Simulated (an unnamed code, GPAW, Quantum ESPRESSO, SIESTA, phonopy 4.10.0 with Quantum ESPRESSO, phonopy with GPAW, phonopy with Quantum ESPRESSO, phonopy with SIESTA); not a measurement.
# NaBe (Pm-3m): bases and programs for finite displacements

Wanted: supercells of NaBe (Pm-3m) of one size, with several sources of forces.

Main program and level: Quantum ESPRESSO 7.5; DFT PBE, scalar-relativistic, plane waves, JTH PAW pseudopotentials (first level).

The structure was built from a prototype and need not be the compound's stable phase.

## 1. Starting point

The structure is cubic, space group Pm-3m (No. 221). The conventional cell has a = 3.497 Å, b = 3.497 Å, c = 3.497 Å, α = 90.00°, β = 90.00°, γ = 90.00°. Be has 8 Na at 3.03 Å nearest. Nearest to Na lie 8 Be at 3.03 Å. Farther neighbours are not listed.

## 2. A probe with smearing

A cheap run with smearing and empty bands tells whether the crystal has a gap, which sets the smearing width and the k meshes later on.

This step: DFT PBE, scalar-relativistic, plane waves, PAW; PAW set soft_1 (unnamed code).

Contents of input.yaml:

```yaml
crystal:
  lattice:
    - [3.49659533, 0.0, 0.0]
    - [0.0, 3.49659533, 0.0]
    - [0.0, 0.0, 3.49659533]
  atoms:
    - { symbol: Be, position: [0.0, 0.0, 0.0] }
    - { symbol: Na, position: [0.5, 0.5, 0.5] }
kpoints:
  mp_grid: { grid: [6, 6, 6] }
hamiltonian:
  xc: pbe
  pseudopotentials: { kind: paw, paw: { folder: soft_1 } }
scf:
  occupations: { method: gaussian, width: 0.1 }
output:
  forces: true
  stress: true
  eigenvalues: true
```

On the command line:

```console
$ dft run input.yaml --threads 4 --pin off --max-ram 9216MiB --backend cpu --events-out ev --progress --plain --runs-dir out
```

Numbers of over 12 decimals in the logs are rounded to 6 here.

Output:

```text
Engine: dft, aarch64-unknown-linux-gnu
Pseudopotentials: kind: paw
Pseudopotential: Be, paw, valence charge 2, recommended cutoff 420 eV (normal), soft_1/Be.paw
Pseudopotential: Na, paw, valence charge 9, recommended cutoff 420 eV (normal), soft_1/Na.paw
Functional definition: PBE
  parameter kappa = 0.804
  parameter beta = 0.066725
  exchange = pbe_x(kappa = kappa, mu = beta*pi^2/3)
  correlation = pbe_c(beta = beta)
Crystal: 2 atoms, lattice volume = 42.750 Å³
Basis set: ecut = 420 eV, 847 PW (Γ), exchange–correlation on 48×48×48 points (8 copies of the dense FFT grid, shifted against one another)
Bands: 10, of which v1, the nominal top of the filled ones, is band 6 counted from 1 (5 counted from 0)
Symmetry: 48 space group operations
Space group: Pm-3m (ITA 221), of the structure as read, at distance tolerance 3.5e-5 Å
k-points: 20 of 216
Non-local potential: Be, projectors of the file, l = 0: 2, l = 1: 2, l = 2: 1
[...]
E_smearing   = -0.008859  (= −TS)
  E_closure    = 0.000000  (closes the sum)
  Σ components = -1577.202921   (vs F -1577.202921, Δ=0.00e0)
--- Forces (eV/Å), atoms counted from 1 ---
  atom   1  Be    -0.00000000     0.00000000     0.00000000
  atom   2  Na     0.00000000    -0.00000000    -0.00000000
  max |Σ_I F_I| component: 2.73e-29 eV/Å
--- Stress (GPa, compression-positive) ---
       -1.723975       0.000000       0.000000
        0.000000      -1.723975       0.000000
        0.000000       0.000000      -1.723975
  P = ⅓ Tr σ = -1.7240 GPa (-17.240 kbar)
--- Band table (eV; the first three rows and the last of 20) ---
  k-point 0: bands = ["-49.2006", "-21.1117", "-21.1117", "-21.1117", "-2.7993", "6.4909", "6.4909", "6.4909", "9.3430", "9.3430"]
  k-point 1: bands = ["-49.2002", "-21.1224", "-21.1107", "-21.1107", "-2.4904", "4.5995", "6.6682", "6.6682", "9.6828", "10.8827"]
  k-point 2: bands = ["-49.1993", "-21.1437", "-21.1087", "-21.1087", "-1.5916", "2.1608", "7.0871", "7.0871", "10.7008", "11.9369"]
  k-point 19: bands = ["-49.1956", "-21.1425", "-21.1425", "-21.1425", "3.5863", "3.5863", "3.5863", "3.9462", "7.5748", "7.5748"]
[key lines of the parts left out:]
SCF converged after 6 iterations
Free energy (F): -1577.202921 eV
Fermi energy:    2.558603 eV
```

Wall time 0.25 s (4 threads of Arm Neoverse V2, shared host); peak memory 0.25 GiB; 0.63 s of CPU time.

Numbers from this step:

| Property | Result |
| --- | --- |
| pressure | -1.724 GPa |
| volume per atom | 21.38 Å³ |
| gap on the k-mesh | 0 eV |

No gap opens on this mesh, so smearing is kept; the start stands at -1.7 GPa.

## 3. The level's own cell, Quantum ESPRESSO PBE

A level has its own equilibrium cell, which is sought here; levels that aren't relaxed below take the first one's cell. Plane waves with JTH PAW potentials: the basis doesn't move with the atoms and converges with the cutoff.

This step: DFT PBE, scalar-relativistic, plane waves, JTH PAW pseudopotentials (Quantum ESPRESSO 7.5).

Contents of relax.py:

```python
import os
import numpy as np
from ase.io import read, write
from ase.calculators.espresso import Espresso, EspressoProfile
from ase.constraints import FixSymmetry
from ase.optimize import BFGS
from ase.filters import FrechetCellFilter

def calculator(label):
    return Espresso(profile=EspressoProfile(command='mpirun -n 4 pw.x -nk 4', pseudo_dir=os.path.abspath('pseudo')), directory=label,
                    pseudopotentials={'Be': 'Be.upf', 'Na': 'Na.upf'}, kpts=(12, 12, 12),
                    input_data=dict(ecutwfc=68.0, ecutrho=340.0, occupations='smearing', smearing='fd', degauss=0.00735, conv_thr=1e-10,
                                    mixing_beta=0.7, electron_maxstep=200, tprnfor=True, tstress=True))

atoms = read('POSCAR')
atoms.set_constraint(FixSymmetry(atoms, symprec=1e-3))
atoms.calc = calculator('relax')
opt = BFGS(FrechetCellFilter(atoms), trajectory='relax.traj')
if not opt.run(fmax=0.002, steps=80):
    raise RuntimeError('relaxation not converged')
print('cell', atoms.cell.cellpar().round(4), 'volume per atom', round(atoms.get_volume() / len(atoms), 4))
```

Contents of POSCAR:

```
Be Na
 1.0000000000000000
     3.4965953299999999    0.0000000000000000    0.0000000000000000
     0.0000000000000000    3.4965953299999999    0.0000000000000000
     0.0000000000000000    0.0000000000000000    3.4965953299999999
 Be  Na 
   1   1
Direct
  0.0000000000000000  0.0000000000000000  0.0000000000000000
  0.5000000000000000  0.5000000000000000  0.5000000000000000
```

On the command line:

```console
$ python relax.py
```

Output:

```text
[clock times left out]
Step          Energy          fmax
BFGS:    0    -1886.423466        0.248931
BFGS:    1    -1886.426015        0.236265
BFGS:    2    -1886.446260        0.033949
BFGS:    3    -1886.446891        0.003167
BFGS:    4    -1886.446866        0.000054
cell [ 3.3894  3.3894  3.3894 90.     90.     90.    ] volume per atom 19.4689
```

The steps of the relaxation:

```csv
step,energy less that of the first step (eV),volume (Å³)
1,0.0000,42.75
2,-0.0025,42.52
3,-0.0228,38.50
4,-0.0234,38.98
5,-0.0234,38.94
```

```csv
"conventional cell, symmetrised",before,after,change
a (Å),3.497,3.389,-3.1 %
b (Å),3.497,3.389,-3.1 %
c (Å),3.497,3.389,-3.1 %
volume (Å³/atom),21.38,19.47,-8.9 %
```

Final coordinates:

```cif
data_structure
_symmetry_space_group_name_H-M 'P 1'
_symmetry_Int_Tables_number 1
_cell_length_a 3.3894
_cell_length_b 3.3894
_cell_length_c 3.3894
_cell_angle_alpha 90.000
_cell_angle_beta 90.000
_cell_angle_gamma 90.000
_cell_volume 38.94
loop_
_atom_site_label
_atom_site_type_symbol
_atom_site_fract_x
_atom_site_fract_y
_atom_site_fract_z
_atom_site_occupancy
Be1 Be 0.00000 0.00000 0.00000 1
Na2 Na 0.50000 0.50000 0.50000 1
```

Numbers from this step:

- volume per atom: 19.47 Å³

The cutoff is raised for this step, since the stress converges more slowly than the forces and a low one would shrink the cell.

## 4. Forces on displaced supercells, Quantum ESPRESSO PBE (own cell)

Moving one atom of a 2×2×2 supercell by 0.03 Å and reading all forces gives a row of force constants; symmetry keeps the number of cells small.

Contents of forces.py:

```python
import os
import numpy as np
from ase.io import read, write
from ase.calculators.espresso import Espresso, EspressoProfile
from glob import glob

def calculator(label):
    return Espresso(profile=EspressoProfile(command='mpirun -n 4 pw.x -nk 4', pseudo_dir=os.path.abspath('pseudo')), directory=label,
                    pseudopotentials={'Be': 'Be.upf', 'Na': 'Na.upf'}, kpts=(5, 5, 5),
                    input_data=dict(ecutwfc=50.0, ecutrho=250.0, occupations='smearing', smearing='fd', degauss=0.00735, conv_thr=1e-10,
                                    mixing_beta=0.7, electron_maxstep=200, tprnfor=True, tstress=False))

forces = []
for name in sorted(glob('POSCAR-*')):
    atoms = read(name, format='vasp')
    atoms.calc = calculator(name.replace('POSCAR', 'disp'))
    forces.append(atoms.get_forces())
    print(name, 'energy', round(atoms.get_potential_energy(), 6), 'eV  largest force', round(float(abs(forces[-1]).max()), 5), 'eV/A', flush=True)
np.save('forces.npy', np.array(forces))
```

Contents of POSCAR:

```
Be Na
 1.0000000000000000
     3.3894103999999992    0.0000000000000000    0.0000000000000000
     0.0000000000000000    3.3894103999999992    0.0000000000000000
     0.0000000000000000    0.0000000000000000    3.3894103999999992
 Be  Na 
   1   1
Direct
  0.0000000000000000  0.0000000000000000  0.0000000000000000
  0.5000000000000000  0.5000000000000000  0.5000000000000000
```

Contents of displace.py:

```python
import phonopy
from phonopy.interface.calculator import read_crystal_structure, write_supercells_with_displacements

cell, info = read_crystal_structure('POSCAR', interface_mode='vasp')
ph = phonopy.Phonopy(cell, supercell_matrix=[2, 2, 2], primitive_matrix='P')
ph.generate_displacements(distance=0.03)
write_supercells_with_displacements('vasp', ph.supercell, ph.supercells_with_displacements)
ph.save('phonopy_disp.yaml')
print(len(ph.supercells_with_displacements), 'displaced supercells of', len(ph.supercell), 'atoms')
```

On the command line:

```console
$ python displace.py
$ python forces.py
```

Output:

```text
POSCAR-001 energy -15091.111012 eV  largest force 0.05199 eV/A
POSCAR-002 energy -15091.110776 eV  largest force 0.0777 eV/A
```

The largest force components lie between 0.052 and 0.078 eV/Å. The forces are taken at 50 Ry, well under the cutoff of the relaxation, so they carry a larger basis error.

## 5. Force constants by phonopy, Quantum ESPRESSO PBE (own cell)

Forces over shifts give the constants, symmetry fills in the rest, and the drift of the forces is removed so that the acoustic modes vanish at Γ. Only wavevectors that fit the supercell are exact.

Contents of phonons.py:

```python
import numpy as np
import phonopy

ph = phonopy.load('phonopy_disp.yaml', produce_fc=False, is_nac=False)
f = np.load('forces.npy')
ph.forces = f - f.mean(axis=1, keepdims=True)
ph.produce_force_constants()
ph.symmetrize_force_constants()
ph.run_mesh([2, 2, 2], is_gamma_center=True)
for q, w, x in zip(ph.mesh.qpoints, ph.mesh.weights, ph.mesh.frequencies):
    print('q', np.round(q, 4), 'weight', w, 'THz', np.round(x, 3))
ph.run_mesh([15, 15, 15], is_gamma_center=True)
ph.run_thermal_properties(temperatures=[100, 300], cutoff_frequency=0.05)
for t, F, S, C in zip(*ph.thermal_properties.thermal_properties):
    print(f'T {t:.0f} K  F {F:.3f} kJ/mol  S {S:.3f} J/K/mol  Cv {C:.3f} J/K/mol')
```

On the command line:

```console
$ python phonons.py
```

Output:

```text
q [0. 0. 0.] weight 1 THz [-0.     0.     0.     9.147  9.147  9.147]
q [-0.5  0.   0. ] weight 3 THz [3.014 4.578 4.578 5.782 9.244 9.244]
q [-0.5 -0.5  0. ] weight 3 THz [-4.272 -4.272  4.362  7.786  7.786 10.048]
q [-0.5 -0.5 -0.5] weight 1 THz [3.815 3.815 3.815 5.933 5.933 5.933]
T 100 K  F 5.832 kJ/mol  S 14.723 J/K/mol  Cv 22.103 J/K/mol
T 300 K  F -0.995 kJ/mol  S 50.190 J/K/mol  Cv 39.187 J/K/mol
```

Numbers from this step:

```
share of modes beyond 3i cm⁻¹ on the dense interpolated mesh       : 0.1392
lowest frequency on the path                                       : -142.5 cm⁻¹
highest optical zone-centre mode (no LO-TO term)                   : 305.1 cm⁻¹
lowest optical zone-centre mode                                    : 305.1 cm⁻¹
lowest mode on the q mesh (acoustic ones at the zone centre apart) : -142.5 cm⁻¹
```

No LO-TO term; unit eigenvectors of the mass-weighted matrix. The modes at Γ (shares of kinetic energy by element, %):

```csv
mode,frequency (cm⁻¹),symmetry,Be %,Na %
1,0.0,T1u,28,72
2,0.0,T1u,28,72
3,0.0,T1u,28,72
4,305.1,T1u,72,28
5,305.1,T1u,72,28
6,305.1,T1u,72,28
```

Displacements in mode 4 (305.1 cm⁻¹), the largest set to 1:
```
Be1  0.00  0.00  1.00
Na2  0.00  0.00 -0.39
```

Frequencies (cm⁻¹) at each irreducible wavevector; negative means imaginary. Frequencies by wavevector:

```
 q (fractions)  star  mode 1  mode 2  mode 3  mode 4  mode 5  mode 6
         0 0 0     1       0       0       0   305.1   305.1   305.1
      -0.5 0 0     3   100.5   152.7   152.7   192.9   308.4   308.4
   -0.5 -0.5 0     3  -142.5  -142.5   145.5   259.7   259.7   335.2
-0.5 -0.5 -0.5     1   127.3   127.3   127.3   197.9   197.9   197.9
```

Phonopy, no LO-TO term. Phonon branches along the path, in cm⁻¹:

```csv
point,branch 1,branch 2,branch 3,branch 4,branch 5,branch 6
Γ,0,0,0,305,305,305
halfway,73,110,110,255,306,306
X,100,153,153,193,308,308
halfway,-105,122,149,226,274,322
M,-142,-142,146,260,260,335
halfway,-63,133,177,213,284,313
Γ,0,0,0,305,305,305
halfway,100,100,153,243,269,269
R,127,127,127,198,198,198
halfway,-100,132,175,227,241,281
X,100,153,153,193,308,308
jump to R,127,127,127,198,198,198
halfway,-80,-80,174,240,240,254
M,-142,-142,146,260,260,335
```

The phonon branches as a text plot (rows in cm⁻¹):

```
    325 |          **********                                  **
    305 |**********          *********                ****    *
    285 |  *       *        ** **   * **            ***
    266 |           ********  *      *  *          * *         **
    246 |   **      **   **  *        ******      * *        **
    226 |                  *               ***  ******     **
    206 |     *    *        *               *****     *   *
    186 |      ****                             ****   *** **
    166 |        *           *        **         *  *** *  * **
    146 |     ***************           *       *    * ***     **
    126 |    *               **      *   ********  **     *
    106 |   *  **          *  **        ***   *  **      *
     86 |  * **     *          *    *  *   ***  *       *  *
     66 |   *    *              *     *
     47 | **                    *  ***           *
     27 |**                      * *                   *
      7 |*        *               *
    -13 |                      ***
    -33 |            *    *   *
    -53 |                    *                    *         *
    -73 |                   *                                *
    -93 |          *       *                       ****
   -113 |           *    **                                   *
   -133 |            *****                                     **
         Γ      X      M          Γ            R        X|R     M
```

Phonopy on the run's constants, 17x17x17 mesh, Gaussian sigma 3.6 cm-1. Phonon density of states against wavenumber; read off at these points; values in 1/cm⁻¹/cell:

```
wavenumber (cm⁻¹)       Be       Na
           -150.0   2.1e-5   8.4e-6
           -140.0  0.00124   6.3e-4
           -130.0  0.00273  0.00141
           -120.0  0.00370  0.00204
           -110.0  0.00546  0.00300
           -100.0  0.00579  0.00327
            -90.0  0.00699  0.00423
            -80.0  0.00414  0.00283
            -70.0  0.00488  0.00325
            -60.0  0.00307  0.00243
            -50.0  0.00563  0.00434
            -40.0  0.00253  0.00244
            -30.0  0.00120  0.00128
            -20.0  0.00237  0.00219
            -10.0   7.2e-4   5.9e-4
              0.0   1.1e-4   1.1e-4
             10.0   9.2e-4   8.7e-4
             20.0  0.00162  0.00285
             30.0  0.00351  0.00424
             40.0  0.00261  0.00303
             50.0  0.00164  0.00172
             60.0  0.00240  0.00252
             70.0  0.00419  0.00364
             80.0  0.00322  0.00358
             90.0  0.00291  0.00377
            100.0  0.00391  0.00464
            110.0  0.00379  0.00709
            116.2  0.00478  0.00814
            120.0  0.00446  0.00888
            130.0  0.00247  0.00931
            140.0  0.00391   0.0192
            150.0  0.00281   0.0288
            154.4  0.00286   0.0297
            160.0  0.00327   0.0281
            170.0  0.00237   0.0228
            180.0  0.00116  0.00967
            190.0  0.00112  0.00382
            200.0  0.00250  0.00481
            210.0  0.00803  0.00701
            220.0   0.0114   0.0105
            230.0   0.0146   0.0158
            240.0   0.0122   0.0114
            250.0  0.00999  0.00989
            260.0   0.0118   0.0104
            270.0   0.0157  0.00840
            280.0   0.0132  0.00547
            290.0   0.0215  0.00547
            300.0   0.0284  0.00571
            307.1   0.0375  0.00459
            310.0   0.0314  0.00266
            320.0   0.0111   1.9e-4
            330.0  0.00500   1.8e-5
            340.0   2.8e-4        0
            350.0        0        0
```

The thermal lines of the log leave the imaginary modes out and are not taken as results.

The lowest mode on the 2×2×2 mesh, acoustic ones at Γ apart, is imaginary, 142i cm⁻¹.

## 6. Relaxing the cell, SIESTA PBE DZP

A level has its own equilibrium cell, which is sought here; levels that aren't relaxed below take the first one's cell. Strictly confined atomic orbitals (DZP) keep the basis small; forces then carry an error of the basis and a ripple from the real-space grid.

This step: DFT PBE, numerical atomic orbitals (DZP), PseudoDojo norm-conserving pseudopotentials converted to PSML (SIESTA 5.4.2).

Contents of relax.py:

```python
import os
import numpy as np
from ase.io import read, write
from ase.units import Rydberg
from ase.calculators.siesta import Siesta
from ase.calculators.siesta.parameters import Species
from ase.constraints import FixSymmetry
from ase.optimize import BFGS
from ase.filters import FrechetCellFilter

def calculator(label):
    return Siesta(label='siesta', directory=label, command='mpirun -n 4 siesta < PREFIX.fdf > PREFIX.out', xc='PBE', basis_set='DZP',
                  energy_shift=0.005 * Rydberg, mesh_cutoff=800 * Rydberg, spin='non-polarized', pseudo_path=os.path.abspath('pseudo'), symlink_pseudos=True,
                  species=[Species(symbol=e, basis_set='DZP', pseudopotential=e + '.psml') for e in ['Be', 'Na']],
                  fdf_arguments={'kgrid.MonkhorstPack': ['12 0 0 0.0', '0 12 0 0.0', '0 0 12 0.0'], 'SCF.DM.Tolerance': 1e-6, 'MaxSCFIterations': 200, 'SCF.MustConverge': True,
                                 'ElectronicTemperature': '0.1 eV', 'SCF.Mixer.Weight': 0.2, 'SCF.Mixer.History': 8, 'Diag.ParallelOverK': True, 'PAO.Polarization.NonPerturbative': True,
                                 'Grid.CellSampling': ['0.5 0.5 0.0', '0.5 0.0 0.5', '0.0 0.5 0.5']})

atoms = read('POSCAR')
atoms.set_constraint(FixSymmetry(atoms, symprec=1e-3))
atoms.calc = calculator('relax')
opt = BFGS(FrechetCellFilter(atoms), trajectory='relax.traj')
if not opt.run(fmax=0.002, steps=80):
    raise RuntimeError('relaxation not converged')
print('cell', atoms.cell.cellpar().round(4), 'volume per atom', round(atoms.get_volume() / len(atoms), 4))
```

POSCAR is that of step 4.

On the command line:

```console
$ python relax.py
```

Output:

```text
[clock times left out]
Step          Energy          fmax
BFGS:    0    -1620.530976        0.638327
BFGS:    1    -1620.548115        0.613999
BFGS:    2    -1620.467145        1.173184
BFGS:    3    -1620.641595        0.233694
BFGS:    4    -1620.650747        0.040683
BFGS:    5    -1620.651007        0.003397
BFGS:    6    -1620.651010        0.000098
cell [ 3.2179  3.2179  3.2179 90.     90.     90.    ] volume per atom 16.6598
```

Step by step:

```csv
step,energy less that of the first step (eV),volume (Å³)
1,0.0000,38.94
2,-0.0171,38.41
3,0.0638,28.45
4,-0.1106,34.65
5,-0.1198,33.53
6,-0.1200,33.30
7,-0.1200,33.32
```

```csv
"conventional cell, symmetrised",before,after,change
a (Å),3.389,3.218,-5.1 %
b (Å),3.389,3.218,-5.1 %
c (Å),3.389,3.218,-5.1 %
volume (Å³/atom),19.47,16.66,-14.4 %
```

Final coordinates:

```
Be Na
1.0
     3.21786    0.00000    0.00000
     0.00000    3.21786    0.00000
     0.00000    0.00000    3.21786
Be Na
1 1
Direct
  0.00000 0.00000 0.00000
  0.50000 0.50000 0.50000
```

Numbers from this step:

```yaml
volume_per_atom: 16.66 Å³
```

Its volume is 14.4 % below that of the first level, more than one functional should allow: the basis or the potentials of one of the two are at fault.

(Part 1 of 3 ends here.)

[Host names and launcher messages were left out of these logs when they were recorded.]

[Logs are printed without paths, hosts, clocks, repeated set-up lines and the standing remarks that a program may print on its own settings, such as how far it seeks lower states.]

[Hosts, paths, dates, database ids (printed as entryN), source tags and the programs' standing remarks are cut or masked in the printed files.]
